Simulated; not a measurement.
# Debugging a many-body input for MoSeS (2H monolayer)

What is wrong with this input for MoSeS (2H monolayer)?

Program: an electronic-structure code. Level of theory: G0W0 on LDA, plane waves, PAW; PAW set soft_1. Results are calculated unless marked as measured.

## Step 1: Starting point

The cell holds 3 atoms: 1 Mo, 1 S and 1 Se. Cell: a = 3.181 Å, b = 3.181 Å, c = 29.600 Å, α = 90.0°, β = 90.0°, γ = 120.0°. It derives from Mo1S1Se1. Vacuum lies along c.

The structure was relaxed with LDA. The runs that relaxed it are not among those shown. The Coulomb interaction is cut off across the vacuum.

## Step 2: First try

Input file input.yaml:

```yaml
crystal:
  lattice:
    - [3.1812611196, 0.0, 0.0]
    - [-1.5906305598, 2.7550529456, 0.0]
    - [0.0, 0.0, 29.6]
  atoms:
    - { symbol: Mo, position: [0.3333333333, 0.6666666667, 0.502891074] }
    - { symbol: S, position: [0.6666666667, 0.3333333333, 0.5542045158] }
    - { symbol: Se, position: [0.6666666667, 0.3333333333, 0.4457954842] }
  periodic: [true, true, false]
kpoints:
  mp_grid: { grid: [6, 6, 1] }
hamiltonian:
  xc: lda
  pseudopotentials: { kind: paw, paw: { folder: soft_1 }, xc_functional: pbe }
scf:
  occupations: { method: fixed }
  max_iter: 3
gw:
  n_empty_bands: 273
  ecut_chi: 60
  qp_bands: [v2, c2]
  qp_kpoints: band_edges
  screening: { model: contour_deformation }
```

Run with:

```
> dft run input.yaml --threads 2 --pin off --max-ram 92160MiB --backend cuda --events-out ev --progress --plain --runs-dir out --devices 1 --max-vram 13GiB
```

Numbers of over 12 decimals in the logs are rounded to 6 here.

The program printed:

```text
GPUs: using 1 of 1 available (devices: 1).
Engine: dft, x86_64-unknown-linux-gnu
Pseudopotentials: kind: paw
Pseudopotential: Mo, paw, valence charge 14, recommended cutoff 420 eV (normal), soft_1/Mo.paw
Pseudopotential: S, paw, valence charge 6, recommended cutoff 420 eV (normal), soft_1/S.paw
Pseudopotential: Se, paw, valence charge 16, recommended cutoff 420 eV (normal), soft_1/Se.paw
Functional definition: SPW92
  exchange = slater_x
  correlation = pw_c
device memory: the entry about to start is reckoned to put 1.6 GiB on a device that reports 59.0 GiB free (of which the cap on the GPU budget leaves the run 13.0 GiB)
GPU FFT provider: cuFFT
GPU libraries: cuBLAS 13.8.2, cuFFT 12.4.0, cuSOLVER 12.3.4
Crystal: 3 atoms, lattice volume = 259.430 Å³
Basis set: ecut = 420 eV, 5079 PW (Γ)
Bands: 22, of which v1, the nominal top of the filled ones, is band 18 counted from 1 (17 counted from 0)
Symmetry: 6 space group operations
Space group: P3m1 (ITA 156), of the structure as read, at distance tolerance 6.4e-5 Å
k-points: 7 of 36 (time reversal used)
Non-local potential: Mo, projectors of the file, l = 0: 3, l = 1: 2, l = 2: 2, l = 3: 1
Non-local potential: S, projectors of the file, l = 0: 2, l = 1: 2, l = 2: 1
Non-local potential: Se, projectors of the file, l = 0: 2, l = 1: 2, l = 2: 3, l = 3: 1
PAW form: soft (Blöchl's): semilocal exchange-correlation on the pseudo side does not see the compensation charge
PAW frozen core: Mo, regenerated for the run's functional, and the local potential with it (the file was generated under x = pbe(κ = 0.804, μ = 0.219515), c = pbe(β = 0.066725))
PAW frozen core: S, regenerated for the run's functional, and the local potential with it (the file was generated under x = pbe(κ = 0.804, μ = 0.219515), c = pbe(β = 0.066725))
PAW frozen core: Se, regenerated for the run's functional, and the local potential with it (the file was generated under x = pbe(κ = 0.804, μ = 0.219515), c = pbe(β = 0.066725))
PAW one-centre angular grid: Mo, 590 points (default); XC on 64 Gauss nodes
PAW one-centre angular grid: S, 110 points (default); XC on 64 Gauss nodes
PAW one-centre angular grid: Se, 590 points (default); XC on 64 Gauss nodes
Initial density: superposition of atomic densities (neutral atoms: chi_scale 0, normalization atom)
Initial wavefunctions: pseudopotential atomic-orbital guess
GPU buffer pool allocated for 115200 grid points (all kernels)
GPU transforms: local potential and band sums: pruned to the plane-wave sphere, on 24×24×200
Functional: x = slater, c = lda
SCF iter   1: F=—  HF=-11099.387343 eV  |F-HF|=—  |Δ(HF+E_count)|=         —  Δρ=3.62e-2  dr2=4.92e0  ethr=3.10e-3  ⟨swp⟩=16.4  Hψ=2768  notcnv=0
preconditioner: auto → Resta (q_TF=auto, 1.963 Å⁻¹)  ε∞=2.2  [insulator: Δε(μ)=1.753 eV  Ē_g=8.814 eV  n_scr=18 (ndim 8)  ℏωp=9.8 eV  f_vac=0.757  ε∞_Penn≈2.2  vacuum switching on, ρ_ref=5.6e-3 e/Å³]
SCF iter   2: F=—  HF=-11098.785796 eV  |F-HF|=—  |Δ(HF+E_count)|=   6.02e-1  Δρ=2.47e-2  dr2=5.05e0  ethr=3.10e-3  ⟨swp⟩=13.6  Hψ=1653  notcnv=0
SCF iter   3: F=—  HF=-11098.190435 eV  |F-HF|=—  |Δ(HF+E_count)|=   5.95e-1  Δρ=1.04e-2  dr2=3.03e-1  ethr=3.10e-3  ⟨swp⟩=13.9  Hψ=1687  notcnv=0
Error: did not converge after 3 iterations: dr2 = 3.03e-1 (threshold 1.00e-7), under the density mixer `msr1`, which `scf.mixing.algorithm: auto` chose by the deck's other keys (type `scf.mixing.algorithm: msr1` to keep it); at k-index 6, counted from 0 in this SCF's own list of k-points, the highest band that the last eigensolve's fill by count filled, -6.132927 eV, and the lowest that it left empty, -4.362097 eV, l [...]
```

Elapsed: 3.7 s, on 1 × NVIDIA H100 80GB HBM3 (shared by 6 runs) with 2 threads of AMD EPYC 7R13 (Zen 3), shared host; peak memory 0.9 GiB.

In the SCF lines HF is the Harris–Foulkes energy and dr2 the Hartree energy of the density residual, in eV; the loop may stop once dr2 is under the threshold and the program's other checks hold. Hψ counts applications of the Hamiltonian.

**Diagnosis.**

The run stopped without converging, so none of its numbers is a property of the system.

The program's message: “Error: did not converge after 3 iterations: dr2 = 3.03e-1 (threshold 1.00e-7), under the density mixer `msr1`, which `scf.mixing.algorithm: auto` chose by the deck's other keys (type `scf.mixing.algor …”

The fault: too few SCF iterations. The ground state must converge before anything is built on it.

## Step 3: A better input

G0W0 replaces the xc potential by the self-energy, built once from these orbitals. Only a window of levels is corrected, while the sums run over the empty bands that the input names. This step takes PAW set soft_1 files.

input.yaml, as its differences from that of step 2:

```diff
@@ -11,3 +11,3 @@
 kpoints:
-  mp_grid: { grid: [6, 6, 1] }
+  mp_grid: { grid: [9, 9, 1] }
 hamiltonian:
@@ -17,6 +17,6 @@
   occupations: { method: fixed }
-  max_iter: 3
+  convergence: { dr2_threshold: 1.0e-10 }
 gw:
-  n_empty_bands: 273
-  ecut_chi: 60
+  n_empty_bands: 382
+  ecut_chi: 75.0
   qp_bands: [v2, c2]
```

The program printed:

```text
GPUs: using 1 of 1 available (devices: 1).
[...]
GPU FFT provider: cuFFT
GPU libraries: cuBLAS 13.8.2, cuFFT 12.4.0, cuSOLVER 12.3.4
Crystal: 3 atoms, lattice volume = 259.430 Å³
Basis set: ecut = 420 eV, 5079 PW (Γ)
Bands: 22, of which v1, the nominal top of the filled ones, is band 18 counted from 1 (17 counted from 0)
[... 1 set-up line left out ...]
[...]
k-points: 12 of 81 (time reversal used)
[...]
GPU buffer pool allocated for 115200 grid points (all kernels)
[...]
SCF iter   1: F=—  HF=-11099.381660 eV  |F-HF|=—  |Δ(HF+E_count)|=         —  Δρ=3.60e-2  dr2=4.90e0  ethr=3.10e-3  ⟨swp⟩=7.0  Hψ=1522  notcnv=0  defer=19
[...]
SCF iter  14: F=-11098.116164 eV  HF=-11098.116164 eV  |F-HF|=5.28e-11  |Δ(HF+E_count)|=  1.96e-10  Δρ=4.28e-8  dr2=1.20e-11  ethr=1.00e-12  ⟨swp⟩=11.4  Hψ=1583  notcnv=0
SCF 1 converged in 14 iterations: F = -11098.116164 eV  dr2 = 1.20e-11
[...]
0    17     -7.0342   -20.3110     1.2042   -19.2656  0.7230    -6.8760    -6.8754  root
     0    18     -5.9818   -18.3597     0.8843   -17.5338  0.7207    -5.9235    -5.9234  root
     0    19     -2.8567   -13.8025    -4.0352   -18.6884  0.7190    -1.9802    -2.0060  root
     0    20     -2.8567   -13.8025    -4.0352   -18.6884  0.7190    -1.9802    -2.0060  root
     1    17     -6.9344   -18.6617     1.5256   -17.0566  0.7302    -7.0140    -7.0138  root
     1    18     -6.0281   -18.6813     0.9677   -17.7757  0.7199    -5.9660    -5.9659  root
     1    19     -3.2392   -13.4881    -3.8391   -18.1719  0.7288    -2.3694    -2.3945  root
     1    20     -3.0865   -13.5807    -4.0409   -18.4656  0.7207    -2.2172    -2.2424  root
[...]
11    17     -8.0124   -19.8223     2.5384   -17.1409  0.6888    -8.1563    -8.1555  root
    11    18     -5.8844   -19.0466     0.3705   -18.8929  0.7235    -5.6684    -5.6675  root
    11    19     -4.1290   -16.0517    -3.7233   -20.7122  0.7192    -3.1670    -3.1918  root
    11    20     -3.0266   -12.8239    -4.2582   -17.9770  0.7270    -2.1040    -2.1317  root
[key lines of the parts left out:]
SCF converged after 14 iterations
Free energy (F): -11098.116164 eV
Fermi energy:    -5.884358 eV
```

Run time: 91 s. Hardware: 1 × NVIDIA H100 80GB HBM3 (shared by 6 runs) with 2 threads; peak memory 1.9 GiB; 2.7 min of CPU time.

Numbers from this step:

```yaml
bands_summed: 400
plane_waves_in_the_screening_matrix: 365
q_points_in_the_mesh: 81
g0w0_gap_on_the_mesh: 2.431 eV
k_of_the_valence_top: 0.3333, 0.3333, 0
k_of_the_conduction_bottom: 0.1111, 0.2222, 0
starting_gap_on_the_mesh: 1.755 eV
z_at_the_valence_top: 0.7235
z_at_the_conduction_bottom: 0.7306
least_direct_g0w0_gap_on_the_computed_points: 2.476 eV
```

The gap on the mesh goes from 1.76 eV to 2.43 eV, a correction of +0.68 eV, though a band edge has moved to another state.

## Step 4: Outcome

```yaml
first_try: not converged after 3.7 s
better_run: G0W0 gap on the mesh 2.43 eV (9×9×1 mesh, 382 empty bands, screening to 75 eV, PAW set soft_1 files)
```

What this shows: The second run differs in: mesh, empty bands, screening cutoff (eV) and iteration cap. Bands and cutoff are finite, so the gap is not at the basis limit. The miss can reach some tenths of an eV and take either sign; the mesh is an error of its own. The mesh in the plane is coarse for a sheet; gap and any exciton binding can still move on denser ones. The many-body steps are scalar-relativistic: spin-orbit coupling is not in them.

[Paths, hosts, dates, memory and timing lines, banners, echoed tables and standing remarks are left out of the program output.]

[Logs are printed without paths, hosts, clocks, repeated set-up lines and the standing remarks that a program may print on its own settings, such as how far it seeks lower states.]

[Runs of the session that timed out or met a known fault of the program may be left out.]

[Cells called generated may have been cut or substituted from an entry of the Crystallography Open Database or the Materials Project.]

[Hosts, paths, dates, database ids (printed as entryN), source tags and the programs' standing remarks are cut or masked in the printed files.]
